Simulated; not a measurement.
## Magnetic state of 1 ML Cr on Ru(0001), fcc site, 1 substrate layers from several starts

A self-consistent run ends on one state, which hangs on the start. Several orders of 1 ML Cr on Ru(0001), fcc site, 1 substrate layers are therefore started and their energies compared.

Calculated with an electronic-structure code; PBE; plane-wave spin-polarised DFT, collinear, PAW, relaxation of atoms; PAW set soft_1.

Most raw output is cut from this account.

### Step 1. The structure

The cell holds 2 atoms: 1 Ru and 1 Cr. Its edges and angles: a = 2.706 Å, b = 2.706 Å, c = 16.119 Å, α = 90.0°, β = 90.0°, γ = 120.0°. pseudomorphic film on a typed substrate lattice, hard-sphere layer spacings, unrelaxed, 14 A of vacuum. Vacuum lies along c.

### Step 2. A first, coarse relaxation

The atoms that the input leaves free are moved downhill until their forces fall under the threshold; the cell stays fixed.

File input.yaml:

```yaml
crystal:
  lattice:
    - [2.7058, 0.0, 0.0]
    - [-1.3529, 2.343292, 0.0]
    - [0.0, 0.0, 16.119366]
  atoms:
    - { symbol: Ru, position: [0.0, 0.0, 0.43426] }
    - { symbol: Cr, position: [0.666667, 0.333333, 0.56574], spin: 2.5 }
magnetization:
  spin_polarized: true
kpoints:
  mp_grid: { grid: [10, 10, 1] }
hamiltonian:
  xc: pbe
  pseudopotentials: { kind: paw, paw: { folder: soft_1 } }
scf:
  occupations: { method: fermi_dirac, width: 0.05 }
  lower_state_search: "off"
relax:
  adjacent_minimum: "off"
  f_tol: 0.05
  max_steps: 40
```

On the command line:

```bash
> dft run input.yaml --threads 4 --pin off --max-ram 8192MiB --backend cpu --events-out ev --progress --plain --runs-dir out
```

Elapsed: 9.1 s, on 4 threads of Arm Neoverse V2, shared host; peak memory 0.42 GiB.

The steps of the relaxation:

| step | energy less that of the first step (eV) | largest force component (eV/Å) |
| --- | --- | --- |
| 1 | 0.0000 | 1.9997 |
| 2 | -0.2587 | 0.8790 |
| 3 | -0.2877 | 0.0303 |
| 4 | -0.2877 | 0.0303 |

The run keeps the 6 symmetry operations that it works with, so distortions that break them were not tested.

The atoms that moved most (Å):

| atom | dx | dy | dz | length |
| --- | --- | --- | --- | --- |
| Ru1 | 0.000 | 0.000 | 0.124 | 0.124 |
| Cr2 | 0.000 | 0.000 | -0.124 | 0.124 |

Final coordinates:

```xyz
2
Lattice="2.7058 0.0000 0.0000 -1.3529 2.3433 0.0000 0.0000 0.0000 16.1194" Properties=species:S:1:pos:R:3
Ru    0.0000    0.0000    7.1240
Cr    1.3529    0.7811    8.9954
```

The relaxation ends 144 meV an atom lower, with a largest force component of 0.030 eV/Å.

### Step 3. Relaxing the structure

Starting from the last geometry, the atoms are relaxed further.

input.yaml, the sections that differ from step 2:

```yaml
crystal:
  lattice:
    - [2.70580027, 0.0, 0.0]
    - [-1.35290013, 2.34329177, 0.0]
    - [0.0, 0.0, 16.119366]
  atoms:
    - { symbol: Ru, position: [0.0, 0.0, 0.44195125] }
    - { symbol: Cr, position: [0.66666667, 0.33333333, 0.55804875], spin: 2.5 }
kpoints:
  mp_grid: { grid: [14, 14, 1] }
relax:
  adjacent_minimum: "off"
  f_tol: 0.01
  max_steps: 60
# magnetization, hamiltonian, scf: as in step 2
```

The job ended after 10 s (4 threads; peak memory 0.46 GiB).

No atom moved by 0.005 Å in the relaxation.

### Step 4. Order 1, typed as ferro +

A self-consistent run from these starting moments shows which magnetic state they lead to.

All moments start parallel, the simplest order.

input.yaml, the sections that differ from step 3:

```yaml
crystal:
  lattice:
    - [2.70580027, 0.0, 0.0]
    - [-1.35290013, 2.34329177, 0.0]
    - [0.0, 0.0, 16.119366]
  atoms:
    - { symbol: Ru, position: [0.0, 0.0, 0.44191927] }
    - { symbol: Cr, position: [0.66666667, 0.33333333, 0.55808073], spin: 2.5 }
scf:
  occupations: { method: fermi_dirac, width: 0.05 }
checkpoint:
  write: ground.run
  compress: false
  write_wavefunctions: false
  write_every: 100000
# magnetization, kpoints, hamiltonian: as in step 3
# relax: removed
```

Elapsed: 3.9 s, on 4 threads; peak memory 0.43 GiB; 14 s of CPU time.

The site moment vanishes on all atoms.

The run ends non-magnetic by the rule used here (no moment over 0.15 μB; the largest is 0.000).

### Step 5. Start 2: antiferro q=(0,1/2,0) +−

Wavevectors q are in fractions of the reciprocal vectors of the first cell as typed.

Now an order with opposed moments, at the same cutoff and smearing.

This order needs a doubled cell of 4 atoms.

input.yaml, the sections that differ from step 4:

```yaml
crystal:
  lattice:
    - [2.70580027, 0.0, 0.0]
    - [-2.70580026, 4.68658354, 0.0]
    - [0.0, 0.0, 16.119366]
  atoms:
    - { symbol: Ru, position: [0.0, 0.0, 0.44191927] }
    - { symbol: Ru, position: [0.0, 0.5, 0.44191927] }
    - { symbol: Cr, position: [0.66666667, 0.166666665, 0.55808073], spin: 2.5 }
    - { symbol: Cr, position: [0.66666667, 0.666666665, 0.55808073], spin: -2.5 }
kpoints:
  mp_grid: { grid: [14, 7, 1] }
output:
  write_density: true
  write_potential: true
  elf: true
  volumetric_format: npy
# magnetization, hamiltonian, scf, checkpoint: as in step 4
```

Wall time 27 s (4 threads); peak memory 1.3 GiB.

Site moment by atom:

| atom | site moment (μB) |
| --- | --- |
| Ru1 | 0.01 |
| Ru2 | -0.01 |
| Cr3 | 1.53 |
| Cr4 | -1.53 |

The run ends antiferromagnetic, with moments up to 1.53 μB, 16.6 meV an atom below the first run in free energy.

### Step 6. Ranking

Lowest of the starts tried; no proof of the ground state; «order kept» is no where a typed moment turned over or fell under 0.15 μB. Ranking, by row:

| typed order | final state | order kept | energy over the lowest (meV an atom) | energy (meV a magnetic atom) | largest moment (μB) | net moment (μB a cell) | atoms |
| --- | --- | --- | --- | --- | --- | --- | --- |
| antiferro q=(0,1/2,0) +- | antiferromagnetic | yes | 0 | 0 | 1.526 | 0 | 4 |
| ferro + | non-magnetic | no | 16.61 | 33.22 | 0 | 0 | 2 |

### Step 7. Summary of results

```
lowest state found                : antiferromagnetic (typed antiferro q=(0,1/2,0) +−)
largest site moment in that state : 1.53 μB
net moment a cell in that state   : 0 μB
next state                        : non-magnetic, 33.2 meV a magnetic atom higher
```

In words: Of the runs that finished, the antiferromagnetic state from the start «antiferro q=(0,1/2,0) +−» lies lowest, with moments up to 1.53 μB, 33 meV a magnetic atom below the next, a non-magnetic state. That difference is the free energy gained by forming the moments at this smearing; at zero width it is larger. 1 of 2 starts lost or turned typed moments, so their energies belong to the state reached, not the one typed. A coupling run on the lowest state with moments reads a negative rotation (-6.9 meV a cell at q = (0.33, -0.33, 0.00) of its cell, a point of a coarse mesh), so another order, collinear or not, may lie lower; for orders in the ranking the self-consistent energies outweigh this reading.

To bear in mind: Only free energies at a smearing of 0.05 eV are compared; with states at the Fermi level the differences shift at zero width. Only the starts of this study were tried; further patterns, canted and longer-period orders are not in the ranking.

[Logs and program files are shortened in this print: banners, set-up blocks, solver, clock and traceback lines can be left out without a mark of their own.]

[Logs are printed without paths, hosts, clocks, repeated set-up lines and the standing remarks that a program may print on its own settings, such as how far it seeks lower states.]

[Hosts, paths, dates, database ids (printed as entryN), source tags and the programs' standing remarks are cut or masked in the printed files.]

[Where a cell is said to come from a database of computed structures, the database is the Materials Project.]
